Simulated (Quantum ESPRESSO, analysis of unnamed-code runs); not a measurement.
**Vibrations at B_Si in SiC (F-43m) from displaced atoms (Quantum ESPRESSO)**

Aim: the highest vibrational modes at B_Si in SiC (F-43m), charge −1, from forces under small displacements. Model: a cell of 32 host atoms with 1 Si taken out and 1 B put in.

Program: Quantum ESPRESSO 7.5. Level of theory: Quantum ESPRESSO plane-wave DFT, PBE, GBRV 1.5 PBE potentials; relaxation and finite-displacement force constants of a defect supercell. Results are calculated unless marked as measured.

## 1. The starting structure

The cell holds 32 atoms: 15 Si, 1 B and 16 C. Its edges and angles: a = 7.583 Å, b = 7.583 Å, c = 7.583 Å, α = 109.5°, β = 109.5°, γ = 109.5°. It derives from SiC. Nearest the centre at fractional (0.250, 0.250, 0.500): B6 at 0.02 Å, C26 at 1.89 Å, C17 at 1.89 Å, C22 at 1.89 Å, C23 at 1.90 Å, Si7 at 3.06 Å, Si13 at 3.08 Å, Si15 at 3.08 Å. The cell carries charge −1.

The host's cell was relaxed beforehand at this level; the supercell's shortest repeat is 7.6 Å, and it is sampled at the zone centre.

## 2. Relaxation

Harmonic modes want a structure without forces; the start is slightly displaced and has no symmetry.

Contents of pw.in:

```
&CONTROL
  calculation = 'relax'
  prefix = 'pwscf'
  outdir = './tmp'
  pseudo_dir = './pseudo'
  tprnfor = .true.
  disk_io = 'low'
  nstep = 90
  forc_conv_thr = 0.00047
  etot_conv_thr = 0.0001
/
&SYSTEM
  ibrav = 0
  nat = 32
  ntyp = 3
  ecutwfc = 45
  ecutrho = 360
  nbnd = 72
  occupations = 'smearing'
  smearing = 'fd'
  degauss = 0.00073499
  tot_charge = -1
  nosym = .true.
/
&ELECTRONS
  conv_thr = 3d-08
  electron_maxstep = 100
  mixing_beta = 0.5
/
&IONS
  ion_dynamics = 'bfgs'
/
ATOMIC_SPECIES
Si    28.0850 si_pbe_v1.uspp.F.UPF
B     10.8100 b_pbe_v1.4.uspp.F.UPF
C     12.0110 c_pbe_v1.2.uspp.F.UPF
CELL_PARAMETERS angstrom
  -4.3782014354    4.3782014354   -4.3782014354
   4.3782014354    4.3782014354    4.3782014354
   4.3782014354   -4.3782014354   -4.3782014354
ATOMIC_POSITIONS crystal
Si     0.0009813677    0.0005138680    0.0004717143
Si     0.0009198568    0.2476955218    0.7501731100
Si     0.0031389975    0.5023988598    0.5009461935
Si     0.0002277563    0.7497762217    0.2483257476
Si     0.2484561876   -0.0014133437    0.7502306873
B      0.2484812277    0.2488883940    0.5019749873
Si     0.2509459317    0.4945341246    0.2498980957
Si     0.2473641388    0.7474261047   -0.0008674033
Si     0.5039910717   -0.0000516991    0.5045798101
Si     0.4997228144    0.2489941180    0.2488830998
Si     0.5008578279    0.4965604214   -0.0009449371
Si     0.5032006864    0.7504317893    0.7499977687
Si     0.7525147146    0.0014592776    0.2509440156
Si     0.7500799684    0.2499978796   -0.0003006093
Si     0.7478027224    0.4980318706    0.7455737317
Si     0.7512676929    0.7488218416    0.4971452341
C      0.0021210025    0.0023279185    0.2475953651
C     -0.0008602391    0.2480732282   -0.0030423083
C      0.0012837936    0.5008464574    0.7497905565
C      0.0036216667    0.7536072521    0.5023004477
C      0.2489883243   -0.0004456778    0.0001299681
C      0.2493437277    0.2469739353    0.7483023876
C      0.2542290479    0.5035014136    0.5038068572
C      0.2545212456    0.7497469184    0.2520518313
C      0.4976800372   -0.0009600805    0.7470532680
C      0.5000708552    0.2506204440    0.5018123534
C      0.5033430754    0.5021812621    0.2503046277
C      0.5008108801    0.7500837821   -0.0003133306
C      0.7481113038   -0.0022463871    0.4996817824
C      0.7508788528    0.2512377455    0.2481213695
C      0.7517271657    0.5011035994    0.0005408487
C      0.7489913976    0.7517930767    0.7508029736
K_POINTS gamma
```

Started as:

```console
$ OMP_NUM_THREADS=1 mpirun -n 4 pw.x -in pw.in > pw.out
```

Log:

```text
[shortened: banners, details of potentials and solvers, and blank lines are left out]
     gamma-point specific algorithms are used
     bravais-lattice index     =            0
     lattice parameter (alat)  =      14.3303  a.u.
     unit-cell volume          =    2265.3943 (a.u.)^3
     number of atoms/cell      =           32
     number of atomic types    =            3
     number of electrons       =       128.00
     number of Kohn-Sham states=           72
     kinetic-energy cutoff     =      45.0000  Ry
     charge density cutoff     =     360.0000  Ry
     scf convergence threshold =      3.0E-08
     mixing beta               =       0.5000
     number of iterations used =            8  plain     mixing
     energy convergence thresh.=      1.0E-04
     force convergence thresh. =      4.7E-04
     Exchange-correlation= SLA  PW   PBE  PBE
                           (   1   4   3   4   0   0   0)
     nstep                     =           90
     crystal axes: (cart. coord. in units of alat)
               a(1) = (  -0.577350   0.577350  -0.577350 )
               a(2) = (   0.577350   0.577350   0.577350 )
               a(3) = (   0.577350  -0.577350  -0.577350 )
     PseudoPot. # 1 for Si read from file:
     si_pbe_v1.uspp.F.UPF
     Pseudo is Ultrasoft + core correction, Zval =  4.0
[...]
PseudoPot. # 2 for B  read from file:
     b_pbe_v1.4.uspp.F.UPF
     Pseudo is Ultrasoft + core correction, Zval =  3.0
     PseudoPot. # 3 for C  read from file:
     c_pbe_v1.2.uspp.F.UPF
     Pseudo is Ultrasoft + core correction, Zval =  4.0
     atomic species   valence    mass     pseudopotential
     Si                4.00    28.08500     Si( 1.00)
     B                 3.00    10.81000     B ( 1.00)
     C                 4.00    12.01100     C ( 1.00)
     No symmetry found
     site n.     atom                  positions (alat units)
         1        Si     tau(   1) = (   0.0000024   0.0005909  -0.0005423  )
         2        Si     tau(   2) = (   0.5755886  -0.2895745  -0.2906367  )
         3        Si     tau(   3) = (   0.5774692   0.0026510  -0.0009736  )
         4        Si     tau(   4) = (   0.5761229   0.2896441   0.2893811  )
[...]
number of k points=     1  Fermi-Dirac smearing, width (Ry)=  0.0007
                       cart. coord. in units 2pi/alat
        k(    1) = (   0.0000000   0.0000000   0.0000000), wk =   2.0000000
     Dense  grid:   130467 G-vectors     FFT dimensions: (  90,  90,  90)
     Smooth grid:    46148 G-vectors     FFT dimensions: (  64,  64,  64)
     starting charge     126.9890, renormalised to     128.0000
     Self-consistent Calculation
     iteration #  1     ecut=    45.00 Ry     beta= 0.50
     total energy              =    -331.96662850 Ry
     estimated scf accuracy    <       6.51248689 Ry
     iteration #  2     ecut=    45.00 Ry     beta= 0.50
     total energy              =    -333.48084676 Ry
     estimated scf accuracy    <       0.26916949 Ry
     iteration #  3     ecut=    45.00 Ry     beta= 0.50
     total energy              =    -333.48437741 Ry
     estimated scf accuracy    <       0.06867795 Ry
[...]
[... 54 further cycles ...]
[...]
estimated scf accuracy    <       0.00000003 Ry
     iteration #  5     ecut=    45.00 Ry     beta= 0.50
     total energy              =    -333.53952462 Ry
     estimated scf accuracy    <          5.9E-09 Ry
     iteration #  6     ecut=    45.00 Ry     beta= 0.50
     total energy              =    -333.53952462 Ry
     estimated scf accuracy    <          6.0E-10 Ry
     iteration #  7     ecut=    45.00 Ry     beta= 0.50
     End of self-consistent calculation
          k = 0.0000 0.0000 0.0000 (  5769 PWs)   bands (ev):
    -6.1367  -3.2484  -3.2479  -3.2470  -3.2458  -3.2452  -3.2064  -3.2057
    -3.2051  -3.0215  -3.0211  -3.0209  -2.6860  -1.1383  -1.1382  -1.1380
     1.3600   1.3603   1.4155   3.1518   3.1524   3.2137   3.2142   3.2143
     3.2417   3.2419   3.2421   3.2763   3.2768   3.2771   3.4629   4.7743
[...]
the Fermi energy is    10.0363 ev
!    total energy              =    -333.53952462 Ry
     estimated scf accuracy    <          2.2E-10 Ry
     smearing contrib. (-TS)   =       0.00000000 Ry
     internal energy E=F+TS    =    -333.53952462 Ry
     The total energy is F=E-TS. E is the sum of the following terms:
     one-electron contribution =      85.74321441 Ry
     hartree contribution      =      38.02813781 Ry
     xc contribution           =    -128.65844827 Ry
     ewald contribution        =    -328.65242858 Ry
     convergence has been achieved in   7 iterations
     Forces acting on atoms (cartesian axes, Ry/au):
     atom    1 type  1   force =     0.00003883   -0.00015264   -0.00017506
     atom    2 type  1   force =     0.00000960    0.00008364   -0.00018775
     atom    3 type  1   force =    -0.00001860   -0.00014700    0.00007509
     atom    4 type  1   force =     0.00002121   -0.00027256    0.00022374
[...]
Total force =     0.001881     Total SCF correction =     0.000028
     Energy error            =      1.4E-05 Ry
     Gradient error          =      5.0E-04 Ry/Bohr
     number of scf cycles    =   9
     number of bfgs steps    =   8
     energy             old  =    -333.5395101382 Ry
     energy             new  =    -333.5395246166 Ry
     CASE: energy            _new < energy            _old
     new trust radius        =       0.0010278807 bohr
     new conv_thr            =       0.0000000003 Ry
ATOMIC_POSITIONS (crystal)
Si               0.0033838168        0.0024140065        0.0062030302
Si               0.0044388045        0.2497523619        0.7471578565
Si               0.0045801608        0.4971600745        0.4998719877
Si               0.0035484160        0.7562647184        0.2525749321
[...]
Self-consistent Calculation
     iteration #  1     ecut=    45.00 Ry     beta= 0.50
     total energy              =    -333.53952839 Ry
     estimated scf accuracy    <       0.00000121 Ry
     iteration #  2     ecut=    45.00 Ry     beta= 0.50
     total energy              =    -333.53952852 Ry
     estimated scf accuracy    <       0.00000012 Ry
     iteration #  3     ecut=    45.00 Ry     beta= 0.50
     total energy              =    -333.53952854 Ry
     estimated scf accuracy    <       0.00000002 Ry
     iteration #  4     ecut=    45.00 Ry     beta= 0.50
     total energy              =    -333.53952854 Ry
     estimated scf accuracy    <          3.0E-09 Ry
     iteration #  5     ecut=    45.00 Ry     beta= 0.50
     End of self-consistent calculation
          k = 0.0000 0.0000 0.0000 (  5769 PWs)   bands (ev):
    -6.1368  -3.2482  -3.2477  -3.2471  -3.2460  -3.2455  -3.2064  -3.2058
    -3.2055  -3.0213  -3.0211  -3.0208  -2.6857  -1.1383  -1.1382  -1.1380
     1.3601   1.3602   1.4155   3.1519   3.1522   3.2137   3.2141   3.2142
     3.2418   3.2418   3.2420   3.2762   3.2768   3.2771   3.4632   4.7744
[...]
the Fermi energy is    10.0363 ev
!    total energy              =    -333.53952854 Ry
     estimated scf accuracy    <          2.7E-10 Ry
     smearing contrib. (-TS)   =       0.00000000 Ry
     internal energy E=F+TS    =    -333.53952854 Ry
     The total energy is F=E-TS. E is the sum of the following terms:
     one-electron contribution =      85.74363248 Ry
     hartree contribution      =      38.02788498 Ry
     xc contribution           =    -128.65849714 Ry
     ewald contribution        =    -328.65254886 Ry
     convergence has been achieved in   5 iterations
     Forces acting on atoms (cartesian axes, Ry/au):
     atom    1 type  1   force =     0.00008531   -0.00017148   -0.00021359
     atom    2 type  1   force =     0.00001863    0.00006425   -0.00023332
     atom    3 type  1   force =    -0.00000594   -0.00005226    0.00004192
     atom    4 type  1   force =    -0.00004900   -0.00024424    0.00027927
[...]
Total force =     0.001625     Total SCF correction =     0.000021
     Energy error            =      3.9E-06 Ry
     Gradient error          =      4.3E-04 Ry/Bohr
     bfgs converged in  10 scf cycles and   9 bfgs steps
     (criteria: energy <  1.0E-04 Ry, force <  4.7E-04 Ry/Bohr)
     End of BFGS Geometry Optimization
     Final energy             =    -333.5395285446 Ry
Begin final coordinates
ATOMIC_POSITIONS (crystal)
Si               0.0033838168        0.0024140065        0.0062030302
Si               0.0044388045        0.2497523619        0.7471578565
Si               0.0045801608        0.4971600745        0.4998719877
Si               0.0035484160        0.7562647184        0.2525749321
[...]
End final coordinates
   JOB DONE.
```

Run time: 60 s. Hardware: 4 MPI ranks of Arm Neoverse V1, shared host; peak memory 0.77 GiB.

Relaxation path:

```
step  energy less that of the first step (eV)
   0                                   0.0000
   1                                  -0.3087
   2                                  -0.4759
   3                                  -0.5613
   4                                  -0.5698
   5                                  -0.5740
   6                                  -0.5746
   7                                  -0.5750
   8                                  -0.5752
   9                                  -0.5752
```

The atoms that moved most (Å):

```
atom      dx      dy      dz  length
 C23  -0.082  -0.078  -0.048   0.123
 C17   0.068   0.037  -0.079   0.111
 C22  -0.050   0.075   0.062   0.110
 C26   0.048  -0.057   0.065   0.099
 Si9   0.021   0.010   0.062   0.066
 Si5  -0.001   0.045   0.024   0.051
Si12  -0.021  -0.041   0.013   0.047
 Si3  -0.034  -0.012  -0.025   0.044
```

The relaxed structure:

```
CELL_PARAMETERS angstrom
-4.37820 4.37820 -4.37820
4.37820 4.37820 4.37820
4.37820 -4.37820 -4.37820
ATOMIC_POSITIONS crystal
Si 0.00338 0.00241 0.00620
Si 0.00444 0.24975 0.74716
Si 0.00458 0.49716 0.49987
Si 0.00355 0.75626 0.25257
Si 0.25077 0.00352 0.74728
B 0.25078 0.24977 0.49993
Si 0.25083 0.49697 0.25362
Si 0.25077 0.74967 0.99991
Si 0.49804 0.00345 0.49996
Si 0.49803 0.24963 0.25359
Si 0.49706 0.49603 0.99345
Si 0.49708 0.74342 0.74619
Si 0.75721 0.00253 0.25257
Si 0.75081 0.24989 0.99987
Si 0.74431 0.49610 0.74604
Si 0.75077 0.74977 0.49978
C 0.01534 0.01436 0.26440
C 0.00176 0.24974 0.99853
C 0.99840 0.49875 0.74879
C 0.00183 0.74853 0.49988
C 0.25067 0.00062 0.99856
C 0.25074 0.24976 0.73542
C 0.25086 0.48522 0.49994
C 0.25081 0.74832 0.25096
C 0.49979 0.99753 0.74903
C 0.48618 0.24967 0.49988
C 0.49981 0.49862 0.24750
C 0.50314 0.75109 0.00123
C 0.74939 0.00076 0.49985
C 0.74949 0.24986 0.25087
C 0.75214 0.50221 0.00112
C 0.75206 0.75115 0.75205
```

First to last step the energy falls by 0.575 eV; the largest move, 0.12 Å, is that of C23.

## 3. Displaced atoms

Forces at +u and −u give one row of force constants by a central difference; the threshold is tighter, since small differences of forces are read.

5 atoms, the light atom and those nearest to it (B6, C17, C22, C23 and C26) are moved by ±0.015 Å along x, y and z, one at a time: 30 runs. The first:

Contents of pw.in:

```
&CONTROL
  calculation = 'scf'
  prefix = 'pwscf'
  outdir = './tmp'
  pseudo_dir = './pseudo'
  tprnfor = .true.
  disk_io = 'low'
/
&SYSTEM
  ibrav = 0
  nat = 32
  ntyp = 3
  ecutwfc = 45
  ecutrho = 360
  nbnd = 72
  occupations = 'smearing'
  smearing = 'fd'
  degauss = 0.00073499
  tot_charge = -1
  nosym = .true.
/
&ELECTRONS
  conv_thr = 6d-10
  electron_maxstep = 100
  mixing_beta = 0.5
  startingpot = 'file'
  startingwfc = 'file'
/
ATOMIC_SPECIES
Si    28.0850 si_pbe_v1.uspp.F.UPF
B     10.8100 b_pbe_v1.4.uspp.F.UPF
C     12.0110 c_pbe_v1.2.uspp.F.UPF
CELL_PARAMETERS angstrom
  -4.3782014354    4.3782014354   -4.3782014354
   4.3782014354    4.3782014354    4.3782014354
   4.3782014354   -4.3782014354   -4.3782014354
ATOMIC_POSITIONS crystal
Si     0.0033838168    0.0024140065    0.0062030302
Si     0.0044388045    0.2497523619    0.7471578565
Si     0.0045801608    0.4971600745    0.4998719877
[... 2 atom lines left out ...]
B      0.2507798098    0.2514813587    0.5016390698
[... 10 atom lines left out ...]
C      0.0153358988    0.0143616248    0.2644042027
[... 4 atom lines left out ...]
C      0.2507381567    0.2497567575    0.7354161297
C      0.2508550941    0.4852249489    0.4999372632
[... 2 atom lines left out ...]
C      0.4861777285    0.2496655813    0.4998800652
[... 5 atom lines left out ...]
C      0.7520594568    0.7511450709    0.7520492776
K_POINTS gamma
```

Log:

```text
[shortened: banners, details of potentials and solvers, and blank lines are left out]
[banner, memory and clock lines left out]
     gamma-point specific algorithms are used
     bravais-lattice index     =            0
     lattice parameter (alat)  =      14.3303  a.u.
     unit-cell volume          =    2265.3943 (a.u.)^3
     number of atoms/cell      =           32
     number of atomic types    =            3
     number of electrons       =       128.00
     number of Kohn-Sham states=           72
     kinetic-energy cutoff     =      45.0000  Ry
     charge density cutoff     =     360.0000  Ry
     scf convergence threshold =      6.0E-10
     mixing beta               =       0.5000
     number of iterations used =            8  plain     mixing
     Exchange-correlation= SLA  PW   PBE  PBE
                           (   1   4   3   4   0   0   0)
     crystal axes: (cart. coord. in units of alat)
               a(1) = (  -0.577350   0.577350  -0.577350 )
[...]
The initial density is read from file :
     ./tmp/pwscf.save/charge-density
     Self-consistent Calculation
     iteration #  1     ecut=    45.00 Ry     beta= 0.50
     total energy              =    -333.53879870 Ry
     estimated scf accuracy    <       0.00208866 Ry
     iteration #  2     ecut=    45.00 Ry     beta= 0.50
[...]
total energy              =    -333.53940737 Ry
     estimated scf accuracy    <          3.8E-09 Ry
     iteration #  9     ecut=    45.00 Ry     beta= 0.50
[...]
k = 0.0000 0.0000 0.0000 (  5769 PWs)   bands (ev):
    -6.1368  -3.2483  -3.2476  -3.2473  -3.2460  -3.2454  -3.2068  -3.2059
[...]
the Fermi energy is    10.0357 ev
!    total energy              =    -333.53940737 Ry
     estimated scf accuracy    <          1.2E-10 Ry
[...]
convergence has been achieved in   9 iterations
     Forces acting on atoms (cartesian axes, Ry/au):
     atom    1 type  1   force =     0.00068151   -0.00033492   -0.00066752
[...]
Total force =     0.009752     Total SCF correction =     0.000021
```

Run time: 7.7 s. Hardware: 4 MPI ranks; peak memory 0.43 GiB.

Force on B6 when it is itself moved (eV/Å):

```
move       Fx       Fy       Fz
  −x   0.2136   0.0006   0.0013
  +x  -0.2177   0.0004   0.0010
  −y  -0.0020   0.2163   0.0011
  +y  -0.0022  -0.2154   0.0012
  −z  -0.0019   0.0004   0.2169
  +z  -0.0022   0.0005  -0.2145
```

The 30 runs took 3.9 min together.

## 4. The modes

The force constants among the moved atoms are symmetrised, corrected on the diagonal by the sum over all atoms, weighted by the masses and diagonalised.

Frequencies (cm⁻¹): 493, 493, 493, 619, 619, 620, 667, 667, 667, 670, 716, 716, 794, 794, 794.

The highest, neighbours within 1.3 cm⁻¹ together:

```
mode (cm⁻¹)  modes  mostly on  share
        794      3  4 C atoms   0.80
        716      2  4 C atoms   1.00
        670      1  4 C atoms   1.00
        667      3  4 C atoms   1.00
        619      3  4 C atoms   0.71
```

With one mass changed (modes that lie mostly on that atom and can be followed):

```
atom  new mass (u)  mode (cm⁻¹)  with the new mass (cm⁻¹)  old over new
  B6        10.013          493                       502         0.982
  B6        10.013          493                       502         0.982
  B6        10.013          493                       502         0.982
```

## 5. Summary of results

```json
{
 "atoms displaced": "5",
 "highest modes": "794 (3 modes), 716 (2 modes), 670, 667 (3 modes) cm⁻¹",
 "highest mode lies on": "4 C atoms, share 0.80"
}
```

In words: The highest mode lies at 794 cm⁻¹, with a share of 0.80 on 4 C atoms. In the relaxed cell the nearest neighbours of B6 are C23 at 1.79 Å, C26 at 1.79 Å and C17 at 1.79 Å. A mass of 10.01 u on B6 moves the 493 cm⁻¹ mode to 502 cm⁻¹, a ratio of 0.982 against 0.962 for the atom alone on a fixed wall. The host's spectrum isn't part of this session; modes inside it are discrete here only because the other atoms are held. The runs told in this session's steps took 4.9 min of wall time together, on 4 MPI ranks. Limits: harmonic modes at zero temperature, one cell at the zone centre, and PBE's own bond lengths, which move frequencies by a few per cent; hydrogen in a bridge or a short hydrogen bond is strongly anharmonic, and modes on the outer displaced atoms depend on the cut.

[Logs are printed without paths, hosts, clocks, repeated set-up lines and the standing remarks that a program may print on its own settings, such as how far it seeks lower states.]

[Hosts, paths, dates, database ids (printed as entryN), source tags and the programs' standing remarks are cut or masked in the printed files.]
